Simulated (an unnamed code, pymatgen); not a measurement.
**An unknown phase: cell and symmetry from its lines**

Radiation: Co Kα (mean) X-rays, λ = 1.79026 Å. One phase. Its formula is SiAs3. Its calculated density is 5.46 g/cm³.

The pattern is calculated, not measured: kinematic powder X-ray diffraction, neutral independent atoms without anomalous dispersion, Lorentz-polarisation factor of an unpolarised beam without monochromator (pymatgen; isotropic B of 0.59 Å² (As) and 0.81 Å² (Si)). Listed are lines of intensity 1 or more between 5° and 120°.

| 2θ (°) | I |
| --- | --- |
| 28.575 | 26.4 |
| 35.707 | 3.9 |
| 40.233 | 36.2 |
| 41.466 | 23.4 |
| 46.353 | 100.0 |
| 54.870 | 2.4 |
| 55.849 | 6.5 |
| 59.151 | 15.9 |
| 64.148 | 1.2 |
| 66.106 | 2.5 |
| 67.858 | 5.0 |
| 71.047 | 6.2 |
| 75.637 | 12.9 |
| 77.464 | 20.8 |
| 78.494 | 1.4 |
| 86.922 | 3.7 |
| 89.342 | 17.1 |
| 90.148 | 1.8 |
| 93.539 | 11.2 |
| 95.523 | 2.1 |
| 100.986 | 1.2 |
| 101.359 | 4.1 |
| 103.837 | 3.0 |
| 104.460 | 5.4 |
| 112.026 | 3.2 |
| 112.640 | 2.7 |
| 115.286 | 2.4 |

Q: What are the crystal system, the lattice parameters and the possible space groups?

The lines index on hexagonal axes, where 1/d² = 4(h² + hk + k²)/(3a²) + l²/c². Least squares over the listed lines gives 4/(3a²) = 0.039102 and 1/c² = 0.036907 Å⁻².

```
2θ (°)  1/d² obs  hkl  1/d² calc
28.575   0.07601  101    0.07601
35.707   0.11731  110    0.11731
40.233   0.14763  002    0.14763
41.466   0.15641  200    0.15641
46.353   0.19331  201    0.19331
54.870   0.26494  112    0.26493
55.849   0.27371  210    0.27371
59.151   0.30404  202    0.30404
64.148   0.35192  300    0.35192
66.106   0.37126  103    0.37127
67.858   0.38882  301    0.38882
71.047   0.42134  212    0.42134
75.637   0.46922  220    0.46922
77.464   0.48857  203    0.48857
```

(The table shows the first 14 lines; the rest index alike.) Cell: a = 5.8394 Å, c = 5.2053 Å; volume 153.7 Å³.

In the true structure no condition holds for general hkl: the lattice is primitive. Further conditions: hhl: l=2n (conditions on zones mark glide planes, those on rows screw axes). Absences alone leave P31c, P-31c, P6_3mc, P-62c and P6_3/mmc; intensities must choose among them.

Z = ρV/(1.6605 M) = 5.46 × 153.7/(1.6605 × 252.85) = 2.00, so Z = 2.

Structure used (SiAs3, P6_3/mmc (no. 194)):

| site | atom | x | y | z |
| --- | --- | --- | --- | --- |
| 6h | As | 0.1822 | 0.3644 | 1/4 |
| 2d | Si | 1/3 | 2/3 | 3/4 |

The structure is made up (other elements in a known structure type) and was relaxed with DFT (PBE) in that symmetry; it need not be stable.

What the underlying runs cost (SiAs3), all on 4 threads of Arm Neoverse V2, shared host:

| program | run | level | atoms | k-mesh | cutoff | wall time |
| --- | --- | --- | --- | --- | --- | --- |
| pymatgen | X-ray powder pattern | – | – | – | – | 1.2 s |
| unnamed code | cell relaxation | PBE | 8 | 5×5×6 | 420 eV | 31 s |

[Logs are printed without paths, hosts, clocks, repeated set-up lines and the standing remarks that a program may print on its own settings, such as how far it seeks lower states.]

[A formula made up here can match a known compound.]
